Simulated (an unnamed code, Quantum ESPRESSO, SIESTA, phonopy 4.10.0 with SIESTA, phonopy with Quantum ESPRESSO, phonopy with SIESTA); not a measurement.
# SiW (Pm-3m): zone-centre modes from displaced atoms, part 2 of 2

Is this structure of SiW (Pm-3m) stable at the zone centre, and do the programs agree?

Quantum ESPRESSO 7.5; DFT PBEsol, plane waves, GBRV ultrasoft pseudopotentials (first level; the others are named where they enter).

So far, highest optical zone-centre mode (no LO-TO term) (cm⁻¹): step 5 (force constants by phonopy, Quantum ESPRESSO PBEsol (own …) 283.

The structure was built from a prototype and need not be the compound's stable phase.

### 7. Force constants by phonopy, SIESTA PBEsol DZP

Level of this step: DFT PBEsol, numerical atomic orbitals (DZP), PseudoDojo norm-conserving pseudopotentials converted to PSML (phonopy 4.10.0 with SIESTA).

phonons.py reads:

```python
import numpy as np
import phonopy

ph = phonopy.load('phonopy_disp.yaml', produce_fc=False, is_nac=False)
f = np.load('forces.npy')
ph.forces = f - f.mean(axis=1, keepdims=True)
ph.produce_force_constants()
ph.symmetrize_force_constants()
ph.run_qpoints([[0, 0, 0]])
print('THz', np.round(ph.qpoints.frequencies[0], 3))
ph.set_irreps([0, 0, 0], degeneracy_tolerance=0.05)
ph.show_irreps()
```

Run with:

```console
$ python phonons.py
```

The log of the run:

```text
THz [-0.     0.     0.     8.529  8.529  8.529]

-------------------------------
  Irreducible representations
-------------------------------
q-point: [0. 0. 0.]
Point group: m-3m
Point group at q-point: m-3m

Original rotation matrices:

     1         2         3         4         5         6
 --------  --------  --------  --------  --------  --------
  1  0  0  -1  0  0   0 -1  0   0  1  0  -1  0  0   1  0  0
  0  1  0   0 -1  0   1  0  0  -1  0  0   0 -1  0   0  1  0
  0  0  1   0  0 -1   0  0  1   0  0 -1   0  0  1   0  0 -1

     7         8         9        10        11        12
 --------  --------  --------  --------  --------  --------
  0  1  0   0 -1  0   1  0  0  -1  0  0   0 -1  0   0  1  0
 -1  0  0   1  0  0   0 -1  0   0  1  0  -1  0  0   1  0  0
  0  0  1   0  0 -1   0  0 -1   0  0  1   0  0 -1   0  0  1

    13        14        15        16        17        18
 --------  --------  --------  --------  --------  --------
 -1  0  0   1  0  0   0  1  0   0 -1  0   0  0  1   0  0 -1
  0  1  0   0 -1  0   1  0  0  -1  0  0   1  0  0  -1  0  0
  0  0 -1   0  0  1   0  0 -1   0  0  1   0  1  0   0 -1  0

    19        20        21        22        23        24
 --------  --------  --------  --------  --------  --------
  0  0  1   0  0 -1   0  0  1   0  0 -1   0  0  1   0  0 -1
  0 -1  0   0  1  0  -1  0  0   1  0  0   0  1  0   0 -1  0
  1  0  0  -1  0  0   0 -1  0   0  1  0  -1  0  0   1  0  0

    25        26        27        28        29        30
 --------  --------  --------  --------  --------  --------
  0  0 -1   0  0  1   0  0 -1   0  0  1   0  0 -1   0  0  1
  1  0  0  -1  0  0   0 -1  0   0  1  0  -1  0  0   1  0  0
  0 -1  0   0  1  0  -1  0  0   1  0  0   0  1  0   0 -1  0

    31        32        33        34        35        36
 --------  --------  --------  --------  --------  --------
  0  0 -1   0  0  1   0  1  0   0 -1  0   1  0  0  -1  0  0
[...]
37        38        39        40        41        42
 --------  --------  --------  --------  --------  --------
[...]
43        44        45        46        47        48
 --------  --------  --------  --------  --------  --------
[...]
Transformation matrix:

 1.000  0.000  0.000
 0.000  1.000  0.000
 0.000  0.000  1.000

Rotation matrices after transformation matrix:

     E         i        C4        S4       C4^2       sgh
 --------  --------  --------  --------  --------  --------
[...]
C4        S4       C4^2       sgh       C2        sgd
 --------  --------  --------  --------  --------  --------
[...]
C4^2       sgh       C2        sgd       C3        S6
 --------  --------  --------  --------  --------  --------
[...]
C2        sgd       C3        S6        C4        S4
 --------  --------  --------  --------  --------  --------
[...]
C3        S6        C2        sgd       C3        S6
 --------  --------  --------  --------  --------  --------
[...]
C4        S4        C3        S6        C4        S4
 --------  --------  --------  --------  --------  --------
[...]
0  1  0   0 -1  0   0  0  1   0  0 -1   0  0  1   0  0 -1
  1  0  0  -1  0  0   1  0  0  -1  0  0   0 -1  0   0  1  0

    C3        S6        C2        sgd       C3        S6
 --------  --------  --------  --------  --------  --------
  0 -1  0   0  1  0  -1  0  0   1  0  0   0 -1  0   0  1  0
  0  0  1   0  0 -1   0  0  1   0  0 -1   0  0 -1   0  0  1
 -1  0  0   1  0  0   0  1  0   0 -1  0   1  0  0  -1  0  0

    C2        sgd       C3        S6        C4        S4
 --------  --------  --------  --------  --------  --------
 -1  0  0   1  0  0   0  1  0   0 -1  0   1  0  0  -1  0  0
  0  0 -1   0  0  1   0  0 -1   0  0  1   0  0 -1   0  0  1
  0 -1  0   0  1  0  -1  0  0   1  0  0   0  1  0   0 -1  0

Character table:

  1 (  -0.000): T1u
    ( 3,   0.0) ( 3, 180.0) ( 1,   0.0) ( 1, 180.0) ( 1, 180.0) ( 1,   0.0)
    ( 1,   0.0) ( 1, 180.0) ( 1, 180.0) ( 1,   0.0) ( 1, 180.0) ( 1,   0.0)
    ( 1, 180.0) ( 1,   0.0) ( 1, 180.0) ( 1,   0.0) ( 0,   0.0) ( 0,   0.0)
    ( 1, 180.0) ( 1,   0.0) ( 0,   0.0) ( 0,   0.0) ( 1,   0.0) ( 1, 180.0)
    ( 0,   0.0) ( 0,   0.0) ( 1, 180.0) ( 1,   0.0) ( 0,   0.0) ( 0,   0.0)
    ( 1,   0.0) ( 1, 180.0) ( 0,   0.0) ( 0,   0.0) ( 1,   0.0) ( 1, 180.0)
    ( 0,   0.0) ( 0,   0.0) ( 1, 180.0) ( 1,   0.0) ( 0,   0.0) ( 0,   0.0)
    ( 1, 180.0) ( 1,   0.0) ( 0,   0.0) ( 0,   0.0) ( 1,   0.0) ( 1, 180.0)

  4 (   8.529): T1u
    ( 3,   0.0) ( 3, 180.0) ( 1,   0.0) ( 1, 180.0) ( 1, 180.0) ( 1,   0.0)
    ( 1,   0.0) ( 1, 180.0) ( 1, 180.0) ( 1,   0.0) ( 1, 180.0) ( 1,   0.0)
    ( 1, 180.0) ( 1,   0.0) ( 1, 180.0) ( 1,   0.0) ( 0,   0.0) ( 0,   0.0)
    ( 1, 180.0) ( 1,   0.0) ( 0,   0.0) ( 0,   0.0) ( 1,   0.0) ( 1, 180.0)
    ( 0,   0.0) ( 0,   0.0) ( 1, 180.0) ( 1,   0.0) ( 0,   0.0) ( 0,   0.0)
    ( 1,   0.0) ( 1, 180.0) ( 0,   0.0) ( 0,   0.0) ( 1,   0.0) ( 1, 180.0)
    ( 0,   0.0) ( 0,   0.0) ( 1, 180.0) ( 1,   0.0) ( 0,   0.0) ( 0,   0.0)
    ( 1, 180.0) ( 1,   0.0) ( 0,   0.0) ( 0,   0.0) ( 1,   0.0) ( 1, 180.0)
```

Worked out from the results:

| Property | Result |
| --- | --- |
| highest optical zone-centre mode (no LO-TO term) | 284.5 cm⁻¹ |
| lowest optical zone-centre mode | 284.5 cm⁻¹ |

No LO-TO term; unit eigenvectors of the mass-weighted matrix. The modes at Γ (shares of kinetic energy by element, %):

| mode | frequency (cm⁻¹) | symmetry | Si % | W % |
| --- | --- | --- | --- | --- |
| 1 | 0.0 | T1u | 13 | 87 |
| 2 | 0.0 | T1u | 13 | 87 |
| 3 | 0.0 | T1u | 13 | 87 |
| 4 | 284.5 | T1u | 87 | 13 |
| 5 | 284.5 | T1u | 87 | 13 |
| 6 | 284.5 | T1u | 87 | 13 |

The highest optical mode goes from 283.2 cm⁻¹ in the first level to 284.5 cm⁻¹ in the same cell.

### 8. The two compared: Quantum ESPRESSO PBEsol GBRV ultrasoft 40 (own cell) and SIESTA PBEsol DZP

Modes are matched by rank at each shared wavevector, so modes of unlike symmetry can be paired where their order differs.

The SIESTA run has an energy shift of 0.01 Ry.

Worked out from the results:

```
root-mean-square difference : 1.31 cm⁻¹
largest difference          : 1.31 cm⁻¹
```

Mode numbers are those of the first run; the acoustic modes at Γ are left out. Frequencies side by side, by row:

| q (reciprocal lattice) | mode | Quantum ESPRESSO PBEsol GBRV ultrasoft 40 (own cell) (cm⁻¹) | SIESTA PBEsol DZP (cm⁻¹) |
| --- | --- | --- | --- |
| 0 0 0 | 4 | 283.2 | 284.5 |
| 0 0 0 | 5 | 283.2 | 284.5 |
| 0 0 0 | 6 | 283.2 | 284.5 |

The largest difference on the solved modes is 1.31 cm⁻¹, 0.46 % of the first level's highest frequency.

### 9. Displaced cells, SIESTA PBEsol DZP

forces.py reads:

```python
import os
import numpy as np
from ase.io import read, write
from ase.units import Rydberg
from ase.calculators.siesta import Siesta
from ase.calculators.siesta.parameters import Species
from glob import glob

def calculator(label):
    return Siesta(label='siesta', directory=label, command='mpirun -n 4 siesta < PREFIX.fdf > PREFIX.out', xc='PBEsol', basis_set='DZP',
                  energy_shift=0.02 * Rydberg, mesh_cutoff=800 * Rydberg, spin='non-polarized', pseudo_path=os.path.abspath('pseudo'), symlink_pseudos=True,
                  species=[Species(symbol=e, basis_set='DZP', pseudopotential=e + '.psml') for e in ['Si', 'W']],
                  fdf_arguments={'kgrid.MonkhorstPack': ['14 0 0 0.0', '0 14 0 0.0', '0 0 14 0.0'], 'SCF.DM.Tolerance': 1e-6, 'MaxSCFIterations': 200, 'SCF.MustConverge': True,
                                 'ElectronicTemperature': '0.1 eV', 'SCF.Mixer.Weight': 0.2, 'SCF.Mixer.History': 8, 'Diag.ParallelOverK': True,
                                 'Grid.CellSampling': ['0.5 0.5 0.0', '0.5 0.0 0.5', '0.0 0.5 0.5']})

forces = []
for name in sorted(glob('POSCAR-*')):
    atoms = read(name, format='vasp')
    atoms.calc = calculator(name.replace('POSCAR', 'disp'))
    forces.append(atoms.get_forces())
    print(name, 'energy', round(atoms.get_potential_energy(), 6), 'eV  largest force', round(float(abs(forces[-1]).max()), 5), 'eV/A', flush=True)
np.save('forces.npy', np.array(forces))
```

POSCAR reads:

```
Si W 
 1.0000000000000000
     3.0323986999999994    0.0000000000000000    0.0000000000000000
     0.0000000000000000    3.0323986999999994    0.0000000000000000
     0.0000000000000000    0.0000000000000000    3.0323986999999994
 Si  W  
   1   1
Direct
  0.0000000000000000  0.0000000000000000  0.0000000000000000
  0.5000000000000000  0.5000000000000000  0.5000000000000000
```

displace.py reads:

```python
import phonopy
from phonopy.interface.calculator import read_crystal_structure, write_supercells_with_displacements

cell, info = read_crystal_structure('POSCAR', interface_mode='vasp')
ph = phonopy.Phonopy(cell, supercell_matrix=[1, 1, 1], primitive_matrix='P')
ph.generate_displacements(distance=0.02)
write_supercells_with_displacements('vasp', ph.supercell, ph.supercells_with_displacements)
ph.save('phonopy_disp.yaml')
print(len(ph.supercells_with_displacements), 'displaced supercells of', len(ph.supercell), 'atoms')
```

Run with:

```console
$ python displace.py
$ python forces.py
```

The log of the run:

```text
POSCAR-001 energy -2176.956557 eV  largest force 0.1497 eV/A
POSCAR-002 energy -2176.956559 eV  largest force 0.14965 eV/A
```

Numbers from this step:

```
net force left over, by displaced cell : 2.90e-4, 7.80e-4 eV/Å
```

The largest force component is 0.15 eV/Å.

### 10. Force constants by phonopy, SIESTA PBEsol DZP

phonons.py is that of step 7.

Run with:

```console
$ python phonons.py
```

The log of the run:

```text
THz [-0.    -0.     0.     8.657  8.657  8.657]

-------------------------------
  Irreducible representations
-------------------------------
q-point: [0. 0. 0.]
Point group: m-3m
Point group at q-point: m-3m

Original rotation matrices:

     1         2         3         4         5         6
 --------  --------  --------  --------  --------  --------
  1  0  0  -1  0  0   0 -1  0   0  1  0  -1  0  0   1  0  0
  0  1  0   0 -1  0   1  0  0  -1  0  0   0 -1  0   0  1  0
  0  0  1   0  0 -1   0  0  1   0  0 -1   0  0  1   0  0 -1

     7         8         9        10        11        12
 --------  --------  --------  --------  --------  --------
[...]
13        14        15        16        17        18
 --------  --------  --------  --------  --------  --------
[...]
37        38        39        40        41        42
[...]
43        44        45        46        47        48
[...]
Transformation matrix:

 1.000  0.000  0.000
 0.000  1.000  0.000
 0.000  0.000  1.000

[...]
C4        S4       C4^2       sgh       C2        sgd
[...]
C4^2       sgh       C2        sgd       C3        S6
[...]
C2        sgd       C3        S6        C4        S4
[...]
C3        S6        C2        sgd       C3        S6
[...]
C4        S4        C3        S6        C4        S4
[...]
C3        S6        C2        sgd       C3        S6
 --------  --------  --------  --------  --------  --------
[...]
C2        sgd       C3        S6        C4        S4
 --------  --------  --------  --------  --------  --------
[...]
0  0 -1   0  0  1   0  0 -1   0  0  1   0  0 -1   0  0  1
  0 -1  0   0  1  0  -1  0  0   1  0  0   0  1  0   0 -1  0

Character table:

  1 (  -0.000): T1u
    ( 3,   0.0) ( 3, 180.0) ( 1,   0.0) ( 1, 180.0) ( 1, 180.0) ( 1,   0.0)
    ( 1,   0.0) ( 1, 180.0) ( 1, 180.0) ( 1,   0.0) ( 1, 180.0) ( 1,   0.0)
    ( 1, 180.0) ( 1,   0.0) ( 1, 180.0) ( 1,   0.0) ( 0,   0.0) ( 0,   0.0)
[...]
4 (   8.657): T1u
[...]
( 0,   0.0) ( 0,   0.0) ( 1, 180.0) ( 1,   0.0) ( 0,   0.0) ( 0,   0.0)
    ( 1, 180.0) ( 1,   0.0) ( 0,   0.0) ( 0,   0.0) ( 1,   0.0) ( 1, 180.0)
```

Numbers from this step:

```
highest optical zone-centre mode (no LO-TO term) : 288.8 cm⁻¹
lowest optical zone-centre mode                  : 288.8 cm⁻¹
```

No LO-TO term; unit eigenvectors of the mass-weighted matrix. The modes at Γ (shares of kinetic energy by element, %):

| mode | frequency (cm⁻¹) | symmetry | Si % | W % |
| --- | --- | --- | --- | --- |
| 1 | 0.0 | T1u | 13 | 87 |
| 2 | 0.0 | T1u | 13 | 87 |
| 3 | 0.0 | T1u | 13 | 87 |
| 4 | 288.8 | T1u | 87 | 13 |
| 5 | 288.8 | T1u | 87 | 13 |
| 6 | 288.8 | T1u | 87 | 13 |

The highest optical mode goes from 283 cm⁻¹ in the first level to 289 cm⁻¹ in the same cell.

### 11. The two compared: Quantum ESPRESSO PBEsol GBRV ultrasoft 40 (own cell) and SIESTA PBEsol DZP

The SIESTA run has an energy shift of 0.02 Ry.

Numbers from this step:

```yaml
root_mean_square_difference: 5.57 cm⁻¹
largest_difference: 5.57 cm⁻¹
```

Optical modes, paired by symmetry label. Frequencies side by side, by row:

| q (reciprocal lattice) | mode | Quantum ESPRESSO PBEsol GBRV ultrasoft 40 (own cell) (cm⁻¹) | SIESTA PBEsol DZP (cm⁻¹) |
| --- | --- | --- | --- |
| 0 0 0 | 4 | 283.2 | 288.8 |
| 0 0 0 | 5 | 283.2 | 288.8 |
| 0 0 0 | 6 | 283.2 | 288.8 |

The largest difference on the solved modes is 5.6 cm⁻¹, 2.0 % of the first level's highest frequency, on a mode that goes from 283 to 289 cm⁻¹.

### 12. The ladder

Results are set side by side.

Optical modes at the zone centre, no LO-TO term. Levels:

| level | volume (Å³/atom) | highest (cm⁻¹) | median (cm⁻¹) | lowest optical (cm⁻¹) | imaginary modes |
| --- | --- | --- | --- | --- | --- |
| Quantum ESPRESSO PBEsol GBRV ultrasoft 40 (own cell) | 13.94 | 283.2 | 283.2 | 283.2 | 0 |
| SIESTA PBEsol DZP | 13.94 | 284.5 | 284.5 | 284.5 | 0 |
| SIESTA PBEsol DZP | 13.94 | 288.8 | 288.8 | 288.8 | 0 |

The highest mode spans 283.2 to 288.8 cm⁻¹ over the rows.

### 13. Results

| Item | Value |
| --- | --- |
| space group after relaxation | Pm-3m |
| highest and lowest optical mode, Quantum ESPRESSO PBEsol GBRV ultrasoft 40 (own cell) | 283 and 283 cm⁻¹ |
| highest and lowest optical mode, SIESTA PBEsol DZP | 284 and 284 cm⁻¹ |
| highest and lowest optical mode, SIESTA PBEsol DZP | 289 and 289 cm⁻¹ |
| highest optical zone-centre mode (no LO-TO term) (first level) | 283.2 cm⁻¹ |

In words: With Quantum ESPRESSO PBEsol the optical modes of SiW at the zone centre lie at 283 cm⁻¹, so it is stable at Γ. In the first level's cell, SIESTA PBEsol DZP misses Quantum ESPRESSO PBEsol GBRV ultrasoft 40 by 0.46 %, and SIESTA PBEsol DZP, the farthest, misses it by 2.0 % of its highest frequency (root mean square). Where modes are paired by rank, a crossing of modes can hide larger changes than these shares show. No row of the table has an imaginary mode at the zone centre; other wavevectors were not solved. These are harmonic frequencies at zero temperature: anharmonic shifts and linewidths and thermal expansion are left out. Spin-orbit coupling is left out, which can matter for the heavy elements here. In a metal the frequencies hang on the k mesh and the smearing, most of all near Kohn anomalies. The unnamed code's run uses PAW files made for PBE under another functional. The structure is a hypothetical one, built on a prototype. The electrons are smeared by 0.1 eV in the forces, which acts like an electron temperature; in a metal or semimetal, modes can move by several per cent with it and with the k mesh.

[Host names and launcher messages were left out of these logs when they were recorded.]

[Logs are printed without paths, hosts, clocks, repeated set-up lines and the standing remarks that a program may print on its own settings, such as how far it seeks lower states.]

[Hosts, paths, dates, database ids (printed as entryN), source tags and the programs' standing remarks are cut or masked in the printed files.]
